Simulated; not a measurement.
# YSb (model cell, started as CsCl type): a soft mode frozen in, part 2 of 3

Aim: this structure of YSb (model cell, started as CsCl type) is to be tested for unstable modes, and one is followed downhill.

DFT PBE, scalar-relativistic, plane waves, PAW.

So far, highest frequency on the path or at a solved wavevector (cm⁻¹): step 2 (phonons on a q mesh) 142. Also lowest frequency on the path (cm⁻¹): step 2 -80.1.

The structure was built from a prototype and need not be the compound's stable phase.

### 5. Energy along the mode, all amplitudes (two of the runs are shown above)

An imaginary frequency means negative curvature, so the energy should fall and then rise again as anharmonic terms take over.

This step gave:

- depth at the lowest point sampled: 9.33 meV/atom
- largest atomic shift at that point: 0.22 Å

Energy from the parent against largest atomic shift:

```tsv
largest atomic shift (Å)	energy from the parent (meV/atom)
0.000	0
0.040	-0.704
0.080	-2.56
0.140	-6.17
0.220	-9.33
0.320	-5.36
0.450	24.2
```

Displacement at unit largest shift by atom:

```tsv
atom	x (Å)	y (Å)	z (Å)	size
Y1	0.707	0.707	0.000	1.000
Y2	-0.707	-0.707	0.000	1.000
Sb3	0.000	0.000	0.000	0.000
Sb4	0.000	0.000	0.000	0.000
```

The lowest of the steps tried is at 0.22 Å, 9.33 meV/atom below the parent; the bottom of the well need not coincide with a step.

### 6. Relaxing from the distorted cell

Starting from the lowest point found, all atoms and the cell are let go, so that strain and other modes of the same symmetry can join in.

The input, input.yaml:

```yaml
crystal:
  lattice:
    - [3.8018318259, 0.0, 0.0]
    - [0.0, 3.8018318259, 0.0]
    - [0.0, 0.0, 7.6036636518]
  atoms:
    - { symbol: "Y", position: [0.0409180361, 0.0409180361, 0.0] }
    - { symbol: "Y", position: [-0.0409180361, -0.0409180361, 0.5] }
    - { symbol: Sb, position: [0.5, 0.5, 0.25] }
    - { symbol: Sb, position: [0.5, 0.5, 0.75] }
kpoints:
  mp_grid: { grid: [12, 12, 6] }
hamiltonian:
  xc: pbe
scf:
  occupations: { method: methfessel_paxton, width: 0.2 }
output:
  forces: true
  stress: true
  eigenvalues: true
relax:
  adjacent_minimum: "off"
  f_tol: 0.002
  max_steps: 120
  cell: { stress_tol: 0.03 }
```

On the command line:

```
$ dft run input.yaml --threads 4 --pin off --max-ram 7168MiB --backend cpu --events-out ev --progress --plain --runs-dir out
```

Numbers of over 12 decimals in the logs are rounded to 6 here.

Output:

```text
[...]
Crystal: 4 atoms, lattice volume = 109.903 Å³
Basis set: ecut = 420 eV, 2153 PW (Γ), exchange–correlation on 54×54×108 points (8 copies of the dense FFT grid, shifted against one another)
Bands: 32, of which v1, the nominal top of the filled ones, is band 26 counted from 1 (25 counted from 0)
Symmetry: 8 space group operations
[...]
k-points: 172 of 864
[...]
SCF iter   1: F=—  HF=-20669.684107 eV  |F-HF|=—  |Δ(HF+E_count)|=         —  Δρ=4.28e-3  dr2=4.05e-2  ethr=1.77e-3  ⟨swp⟩=6.0  Hψ=23456  notcnv=0
[...]
SCF iter   6: F=-20669.676530 eV  HF=-20669.676530 eV  |F-HF|=1.57e-8  |Δ(HF+E_count)|=   5.74e-7  S|Δr|=    0.00e0  Δρ=7.29e-6  dr2=5.55e-8  ethr=1.92e-10  ⟨swp⟩=5.6  Hψ=27304  notcnv=0
SCF 1 converged in 6 iterations: F = -20669.676530 eV  dr2 = 5.55e-8
[...]
relax step   1: F+E_penalty+E_count = -20669.67652957 eV  Δ(F+E_penalty+E_count) = +0.000e0 eV  max|allowed force component| = 1.993e-2 eV/Å  Δτ_max = 0.0000 Å  P = +0.424 GPa  Ω = 109.903 Å³  (6 SCF iters, dr2 threshold 1.00e-7 eV, accepted)
Crystal: 4 atoms, lattice volume = 111.153 Å³
[...]
SCF iter   5: F=-20669.679058 eV  HF=-20669.679058 eV  |F-HF|=8.44e-10  |Δ(HF+E_count)|=   4.21e-8  S|Δr|=    0.00e0  Δρ=5.12e-6  dr2=3.08e-8  ethr=7.69e-10  ⟨swp⟩=6.9  Hψ=22577  notcnv=0
SCF 2 converged in 5 iterations: F = -20669.679058 eV  dr2 = 3.08e-8
[...]
relax step   2: F+E_penalty+E_count = -20669.67905809 eV  Δ(F+E_penalty+E_count) = -2.529e-3 eV  max|allowed force component| = 2.120e-2 eV/Å  Δτ_max = 0.0139 Å  P = -0.239 GPa  Ω = 111.153 Å³  energy of the carried Pulay correction = -1.513e-4 eV  (5 SCF iters, dr2 threshold 4.00e-7 eV, accepted)
Crystal: 4 atoms, lattice volume = 111.569 Å³
Basis set: ecut = 420 eV, 2185 PW (Γ), exchange–correlation on 54×54×108 points (8 copies of the dense FFT grid, shifted against one another)
[...]
SCF iter   4: F=-20669.682818 eV  HF=-20669.682818 eV  |F-HF|=2.19e-8  |Δ(HF+E_count)|=   9.70e-7  S|Δr|=    0.00e0  Δρ=1.85e-5  dr2=3.34e-7  ethr=7.69e-10  ⟨swp⟩=7.2  Hψ=25818  notcnv=0
SCF 3 converged in 4 iterations: F = -20669.682818 eV  dr2 = 3.34e-7
relax step   3: F+E_penalty+E_count = -20669.68281802 eV  Δ(F+E_penalty+E_count) = -3.760e-3 eV  max|allowed force component| = 9.705e-3 eV/Å  Δτ_max = 0.0190 Å  P = -0.400 GPa  Ω = 111.569 Å³  energy of the carried Pulay correction = -2.013e-4 eV  (4 SCF iters, dr2 threshold 4.00e-7 eV, accepted)
[... from here on, the SCF cycles and remarks between the steps are left out ...]
relax step   4: F+E_penalty+E_count = -20669.71490838 eV  Δ(F+E_penalty+E_count) = -3.209e-2 eV  max|allowed force component| = 1.631e-2 eV/Å  Δτ_max = 0.0079 Å  P = -0.761 GPa  Ω = 112.146 Å³  energy of the carried Pulay correction = -2.704e-4 eV  (5 SCF iters, dr2 threshold 4.00e-7 eV, accepted)
relax step   5: F+E_penalty+E_count = -20669.81241392 eV  Δ(F+E_penalty+E_count) = -9.751e-2 eV  max|allowed force component| = 1.636e-2 eV/Å  Δτ_max = 0.0052 Å  P = -0.165 GPa  Ω = 111.170 Å³  energy of the carried Pulay correction = -1.534e-4 eV  (6 SCF iters, dr2 threshold 4.00e-7 eV, accepted)
relax step   6: F+E_penalty+E_count = -20669.87385441 eV  Δ(F+E_penalty+E_count) = -6.144e-2 eV  max|allowed force component| = 1.310e-2 eV/Å  Δτ_max = 0.0732 Å  P = -1.119 GPa  Ω = 113.881 Å³  energy of the carried Pulay correction = -4.758e-4 eV  (6 SCF iters, dr2 threshold 4.00e-7 eV, accepted)
relax step   7: F+E_penalty+E_count = -20669.93194337 eV  Δ(F+E_penalty+E_count) = -5.809e-2 eV  max|allowed force component| = 2.075e-2 eV/Å  Δτ_max = 0.0089 Å  P = -0.351 GPa  Ω = 113.880 Å³  energy of the carried Pulay correction = -4.756e-4 eV  (6 SCF iters, dr2 threshold 4.00e-7 eV, accepted)
relax step   8: F+E_penalty+E_count = -20669.93342740 eV  Δ(F+E_penalty+E_count) = -1.484e-3 eV  max|allowed force component| = 1.464e-2 eV/Å  Δτ_max = 0.0081 Å  P = -0.199 GPa  Ω = 113.521 Å³  energy of the carried Pulay correction = -4.333e-4 eV  (4 SCF iters, dr2 threshold 4.00e-7 eV, accepted)
relax step   9: F+E_penalty+E_count = -20669.93474403 eV  Δ(F+E_penalty+E_count) = -1.317e-3 eV  max|allowed force component| = 5.477e-3 eV/Å  Δτ_max = 0.0263 Å  P = +0.044 GPa  Ω = 113.235 Å³  energy of the carried Pulay correction = -3.996e-4 eV  (5 SCF iters, dr2 threshold 1.77e-7 eV, accepted)
relax step  10: F+E_penalty+E_count = -20669.93974858 eV  Δ(F+E_penalty+E_count) = -5.005e-3 eV  max|allowed force component| = 6.950e-3 eV/Å  Δτ_max = 0.0687 Å  P = +0.518 GPa  Ω = 113.060 Å³  energy of the carried Pulay correction = -3.789e-4 eV  (6 SCF iters, dr2 threshold 2.00e-7 eV, accepted)
relax step  11: F+E_penalty+E_count = -20669.96440823 eV  Δ(F+E_penalty+E_count) = -2.466e-2 eV  max|allowed force component| = 2.248e-2 eV/Å  Δτ_max = 0.1286 Å  P = +1.191 GPa  Ω = 113.244 Å³  energy of the carried Pulay correction = -4.007e-4 eV  (6 SCF iters, dr2 threshold 4.00e-7 eV, accepted)
relax step  12: F+E_penalty+E_count = -20670.01198885 eV  Δ(F+E_penalty+E_count) = -4.758e-2 eV  max|allowed force component| = 1.442e-1 eV/Å  Δτ_max = 0.1616 Å  P = +2.092 GPa  Ω = 113.629 Å³  energy of the carried Pulay correction = -4.461e-4 eV  (7 SCF iters, dr2 threshold 4.00e-7 eV, accepted)
relax step  13: F+E_penalty+E_count = -20670.08849427 eV  Δ(F+E_penalty+E_count) = -7.651e-2 eV  max|allowed force component| = 3.891e-2 eV/Å  Δτ_max = 0.0122 Å  P = +0.390 GPa  Ω = 116.079 Å³  energy of the carried Pulay correction = -7.313e-4 eV  (6 SCF iters, dr2 threshold 4.00e-7 eV, accepted)
relax step  14: F+E_penalty+E_count = -20670.05353021 eV  Δ(F+E_penalty+E_count) = +3.496e-2 eV  max|allowed force component| = 2.631e-1 eV/Å  Δτ_max = 0.1426 Å  P = -0.359 GPa  Ω = 116.907 Å³  energy of the carried Pulay correction = -8.265e-4 eV  (6 SCF iters, dr2 threshold 4.00e-7 eV, rejected (line search))
relax step  15: F+E_penalty+E_count = -20670.10133402 eV  Δ(F+E_penalty+E_count) = -1.284e-2 eV  max|allowed force component| = 1.623e-2 eV/Å  Δτ_max = 0.0350 Å  P = +0.044 GPa  Ω = 116.473 Å³  energy of the carried Pulay correction = -7.767e-4 eV  (10 SCF iters, accepted)
relax step  16: F+E_penalty+E_count = -20670.10172809 eV  Δ(F+E_penalty+E_count) = -3.941e-4 eV  max|allowed force component| = 6.414e-4 eV/Å  Δτ_max = 0.0058 Å  P = -0.064 GPa  Ω = 116.659 Å³  energy of the carried Pulay correction = -7.980e-4 eV  (5 SCF iters, dr2 threshold 8.01e-8 eV, accepted)
relax step  17: F+E_penalty+E_count = -20670.10180045 eV  Δ(F+E_penalty+E_count) = -7.237e-5 eV  max|allowed force component| = 4.955e-4 eV/Å  Δτ_max = 0.0012 Å  P = +0.003 GPa  Ω = 116.520 Å³  energy of the carried Pulay correction = -7.821e-4 eV  (4 SCF iters, dr2 threshold 2.79e-8 eV, accepted)
relax step  18: F+E_penalty+E_count = -20670.22937216 eV  Δ(F+E_penalty+E_count) = -1.276e-1 eV  max|allowed force component| = 3.096e-4 eV/Å  Δτ_max = 0.0000 Å  P = +1.510 GPa  Ω = 116.520 Å³  stress off target by 4.12e0 GPa  SCF on the basis re-selected at this cell (its energy is not comparable with the rows above)  (8 SCF iters)
relax step  19: F+E_penalty+E_count = -20670.32443013 eV  Δ(F+E_penalty+E_count) = -9.506e-2 eV  max|allowed force component| = 3.505e-2 eV/Å  Δτ_max = 0.0647 Å  P = +0.955 GPa  Ω = 118.100 Å³  energy of the carried Pulay correction = -1.704e-4 eV  (6 SCF iters, dr2 threshold 4.00e-7 eV, accepted)
relax step  20: F+E_penalty+E_count = -20670.38302087 eV  Δ(F+E_penalty+E_count) = -5.859e-2 eV  max|allowed force component| = 2.560e-3 eV/Å  Δτ_max = 0.0284 Å  P = +0.128 GPa  Ω = 119.630 Å³  energy of the carried Pulay correction = -3.293e-4 eV  (6 SCF iters, dr2 threshold 4.00e-7 eV, accepted)
relax step  21: F+E_penalty+E_count = -20670.40794251 eV  Δ(F+E_penalty+E_count) = -2.492e-2 eV  max|allowed force component| = 7.197e-2 eV/Å  Δτ_max = 0.0360 Å  P = -0.171 GPa  Ω = 119.595 Å³  energy of the carried Pulay correction = -3.115e-4 eV  (6 SCF iters, dr2 threshold 4.00e-7 eV, accepted)
relax step  22: F+E_penalty+E_count = -20670.40792672 eV  Δ(F+E_penalty+E_count) = +1.579e-5 eV  max|allowed force component| = 9.594e-2 eV/Å  Δτ_max = 0.0367 Å  P = -0.307 GPa  Ω = 119.496 Å³  energy of the carried Pulay correction = -2.913e-4 eV  (6 SCF iters, dr2 threshold 4.00e-7 eV, rejected (line search))
relax step  23: F+E_penalty+E_count = -20670.41251009 eV  Δ(F+E_penalty+E_count) = -4.568e-3 eV  max|allowed force component| = 2.583e-3 eV/Å  Δτ_max = 0.0174 Å  P = -0.055 GPa  Ω = 119.190 Å³  energy of the carried Pulay correction = -2.638e-4 eV  (9 SCF iters, accepted)
relax step  24: F+E_penalty+E_count = -20670.41281123 eV  Δ(F+E_penalty+E_count) = -3.011e-4 eV  max|allowed force component| = 1.897e-3 eV/Å  Δτ_max = 0.0018 Å  P = -0.021 GPa  Ω = 119.038 Å³  energy of the carried Pulay correction = -2.454e-4 eV  (6 SCF iters, dr2 threshold 4.30e-8 eV, accepted)
relax step  25: F+E_penalty+E_count = -20670.41283547 eV  Δ(F+E_penalty+E_count) = -2.424e-5 eV  max|allowed force component| = 9.885e-4 eV/Å  Δτ_max = 0.0000 Å  P = +0.005 GPa  Ω = 118.973 Å³  energy of the carried Pulay correction = -2.381e-4 eV  (5 SCF iters, dr2 threshold 5.44e-9 eV, accepted)
relax step  26: F+E_penalty+E_count = -20670.41428227 eV  Δ(F+E_penalty+E_count) = -1.447e-3 eV  max|allowed force component| = 1.125e-3 eV/Å  Δτ_max = 0.0000 Å  P = +0.037 GPa  Ω = 118.973 Å³  stress off target by 1.03e-1 GPa  SCF on the basis re-selected at this cell (its energy is not comparable with the rows above)  (6 SCF iters)
relax step  27: F+E_penalty+E_count = -20670.41436438 eV  Δ(F+E_penalty+E_count) = -8.211e-5 eV  max|allowed force component| = 4.024e-5 eV/Å  Δτ_max = 0.0007 Å  P = +0.009 GPa  Ω = 118.987 Å³  energy of the carried Pulay correction = -9.547e-7 eV  (5 SCF iters, dr2 threshold 2.66e-8 eV, accepted)
[...]
SCF iter   5: F=-20670.414366 eV  HF=-20670.414366 eV  |F-HF|=3.64e-12  |Δ(HF+E_count)|=  6.55e-11  S|Δr|=    0.00e0  Δρ=3.62e-8  dr2=1.87e-12  ethr=1.00e-12  ⟨swp⟩=5.3  Hψ=24208  notcnv=0
SCF 28 converged in 5 iterations: F = -20670.414366 eV  dr2 = 1.87e-12
relax step  28: F+E_penalty+E_count = -20670.41436613 eV  Δ(F+E_penalty+E_count) = -1.751e-6 eV  max|allowed force component| = 3.614e-5 eV/Å  Δτ_max = 0.0000 Å  P = +0.009 GPa  Ω = 118.987 Å³  stress off target by 1.88e-2 GPa  SCF on the basis re-selected at this cell (its energy is not comparable with the rows above)  (5 SCF iters)
[...]
SCF converged after 5 iterations
[...]
Free energy (F): -20670.414366 eV
[...]
Internal energy: -20670.422521 eV  (E = F + TS)
E sigma→0 (E₀):  -20670.416405 eV
Entropy (-TS):   0.008155 eV (2.039 meV/atom)
Fermi energy:    10.581938 eV
[...]
--- Forces (eV/Å), atoms counted from 1 ---
  atom   1  Y      0.00003614     0.00003614     0.00000000
  atom   2  Y     -0.00003614    -0.00003614     0.00000000
  atom   3  Sb     0.00000000     0.00000000     0.00000000
  atom   4  Sb     0.00000000     0.00000000     0.00000000
  max |Σ_I F_I| component: 3.03e-28 eV/Å
--- Stress (GPa, compression-positive) ---
        0.012691       0.006108       0.000000
        0.006108       0.012691       0.000000
        0.000000       0.000000       0.002984
  P = ⅓ Tr σ = 0.0095 GPa (0.095 kbar)
--- Band table (eV; the first three rows and the last of 172) ---
  k-point 0: bands = [... 22 lower, 8.3480, 9.6656, 9.6675, 10.9745, 11.2452, 11.2471, 11.4564, 11.4566, ... 2 higher]
  k-point 1: bands = [... 22 lower, 8.3909, 9.4558, 9.4576, 10.4670, 11.5504, 11.5522, 11.5724, 11.5726, ... 2 higher]
  k-point 2: bands = [... 22 lower, 8.5242, 9.0824, 9.0841, 9.2233, 11.8945, 11.8947, 12.0254, 12.1274, ... 2 higher]
  k-point 171: bands = [... 22 lower, 8.2604, 8.2604, 8.5697, 8.5697, 11.0744, 11.0744, 12.7182, 12.7182, ... 2 higher]
--- Relaxed structure (25 steps of the walk, 23 accepted, 3 SCFs on fresh bases) ---
  F+E_penalty+E_count = -20670.41436613 eV   max|allowed force component| = 3.614e-5 eV/Å   (the final SCF, on the basis selected at the relaxed cell)
  cell:  # Å, volume = 118.9872 Å³
    - [4.286449, 1.148029, 0.0]
    - [1.148029, 4.286449, 0.0]
    - [0.0, 0.0, 6.976398]
  atoms:
    - { symbol: Y, position: [0.166638, 0.166638, 0] }
    - { symbol: Y, position: [-0.166638, -0.166638, 0.500000] }
    - { symbol: Sb, position: [0.500000, 0.500000, 0.250000] }
    - { symbol: Sb, position: [0.500000, 0.500000, 0.750000] }
```

Run time: 4.6 min. Hardware: 4 threads of Arm Neoverse V1, shared host; peak memory 0.8 GiB.

Step by step (22 of 28):

```tsv
step	energy less that of the first step (eV)	largest force component (eV/Å)	pressure (GPa)	volume (Å³)
1	0.0000	0.0199	0.42	109.90
2	-0.0025	0.0212	-0.24	111.15
4	-0.0384	0.0163	-0.76	112.15
5	-0.1359	0.0164	-0.17	111.17
6	-0.1973	0.0131	-1.12	113.88
7	-0.2554	0.0208	-0.35	113.88
9	-0.2582	0.0055	0.04	113.23
10	-0.2632	0.0069	0.52	113.06
11	-0.2879	0.0225	1.19	113.24
13	-0.4120	0.0389	0.39	116.08
14	-0.3770	0.2631	-0.36	116.91
15	-0.4248	0.0162	0.04	116.47
16	-0.4252	0.0006	-0.06	116.66
18*	-0.5528	0.0003	1.51	116.52
19	-0.6479	0.0350	0.96	118.10
20	-0.7065	0.0026	0.13	119.63
22	-0.7314	0.0959	-0.31	119.50
23	-0.7360	0.0026	-0.06	119.19
24	-0.7363	0.0019	-0.02	119.04
25	-0.7363	0.0010	0.01	118.97
27	-0.7378	0.0000	0.01	118.99
28*	-0.7378	0.0000	0.01	118.99
```

Relaxation steps marked * repeat the geometry before them on a plane-wave basis chosen anew for their cell, so energy and pressure can jump there. Other such steps can lie between the rows shown. Relaxation steps 14, 22 were tried and not accepted.

Forces are held to the 8 operations that the run works with; a distortion that breaks them can't arise in this run.

```tsv
cell as run	before	after	change
a (Å)	3.802	4.438	+16.7 %
b (Å)	3.802	4.438	+16.7 %
c (Å)	7.604	6.976	-8.2 %
γ (°)	90.00	60.01	-33.3 %
volume (Å³/atom)	27.48	29.75	+8.3 %
```

The atoms that moved most (Å, as changes of fractional coordinates times the final cell):

```tsv
atom	dx	dy	dz	length
Y1	0.683	0.683	0.000	0.966
Y2	-0.683	-0.683	0.000	0.966
```

The relaxed structure:

```cif
data_structure
_symmetry_space_group_name_H-M 'P 1'
_symmetry_Int_Tables_number 1
_cell_length_a 4.4375
_cell_length_b 4.4375
_cell_length_c 6.9764
_cell_angle_alpha 90.000
_cell_angle_beta 90.000
_cell_angle_gamma 60.013
_cell_volume 118.99
loop_
_atom_site_label
_atom_site_type_symbol
_atom_site_fract_x
_atom_site_fract_y
_atom_site_fract_z
_atom_site_occupancy
Y1 Y 0.16664 0.16664 0.00000 1
Y2 Y 0.83336 0.83336 0.50000 1
Sb3 Sb 0.50000 0.50000 0.25000 1
Sb4 Sb 0.50000 0.50000 0.75000 1
```

Numbers from this step:

| Item | Value |
| --- | --- |
| pressure | 0.009456 GPa |
| volume per atom | 29.75 Å³ |

The distorted start has space group Cmcm; the relaxation ends in P6_3/mmc.

### 7. The new phase in its own primitive cell

The relaxed structure is symmetrised, reduced to its primitive cell and relaxed tightly, as its phonons need.

input.yaml, the sections that differ from step 6:

```yaml
crystal:
  lattice:
    - [4.4379596854, 0.0, 0.0]
    - [-2.2189798427, 3.8433858285, 0.0]
    - [0.0, 0.0, 6.9763977165]
  atoms:
    - { symbol: "Y", position: [0.3333333333, 0.6666666667, 0.75] }
    - { symbol: "Y", position: [0.6666666667, 0.3333333333, 0.25] }
    - { symbol: Sb, position: [0.0, 0.0, 0.0] }
    - { symbol: Sb, position: [0.0, 0.0, 0.5] }
relax:
  adjacent_minimum: "off"
  f_tol: 0.001
  max_steps: 60
  cell: { stress_tol: 0.01 }
# kpoints, hamiltonian, scf, output: as in step 6
```

Output:

```text
[...]
Crystal: 4 atoms, lattice volume = 118.995 Å³
Basis set: ecut = 420 eV, 2333 PW (Γ), exchange–correlation on 60×60×96 points (8 copies of the dense FFT grid, shifted against one another)
Bands: 32, of which v1, the nominal top of the filled ones, is band 26 counted from 1 (25 counted from 0)
Symmetry: 24 space group operations
[...]
k-points: 76 of 864
[...]
--- Relaxed structure (1 steps of the walk, 1 accepted, 1 SCFs on fresh bases) ---
[...]
cell:  # Å, volume = 118.9950 Å³
    - [4.437960, 0.0, 0.0]
    - [-2.218980, 3.843386, 0.0]
    - [0.0, 0.0, 6.9763977165]
  atoms:
    - { symbol: Y, position: [0.333333, 0.666667, 0.75] }
    - { symbol: Y, position: [0.666667, 0.333333, 0.250000] }
    - { symbol: Sb, position: [0.0, 0.0, 0.0] }
    - { symbol: Sb, position: [0.0, 0.0, 0.500000] }
[key lines of the parts left out:]
SCF converged after 6 iterations
Free energy (F): -20670.414367 eV
Fermi energy:    10.581192 eV
P = ⅓ Tr σ = 0.0054 GPa (0.054 kbar)
```

The job ended after 9.6 s (4 threads; peak memory 0.58 GiB).

[end of part 2 of 3]

[Logs are printed without paths, hosts, clocks, repeated set-up lines and the standing remarks that a program may print on its own settings, such as how far it seeks lower states.]

[Hosts, paths, dates, database ids (printed as entryN), source tags and the programs' standing remarks are cut or masked in the printed files.]
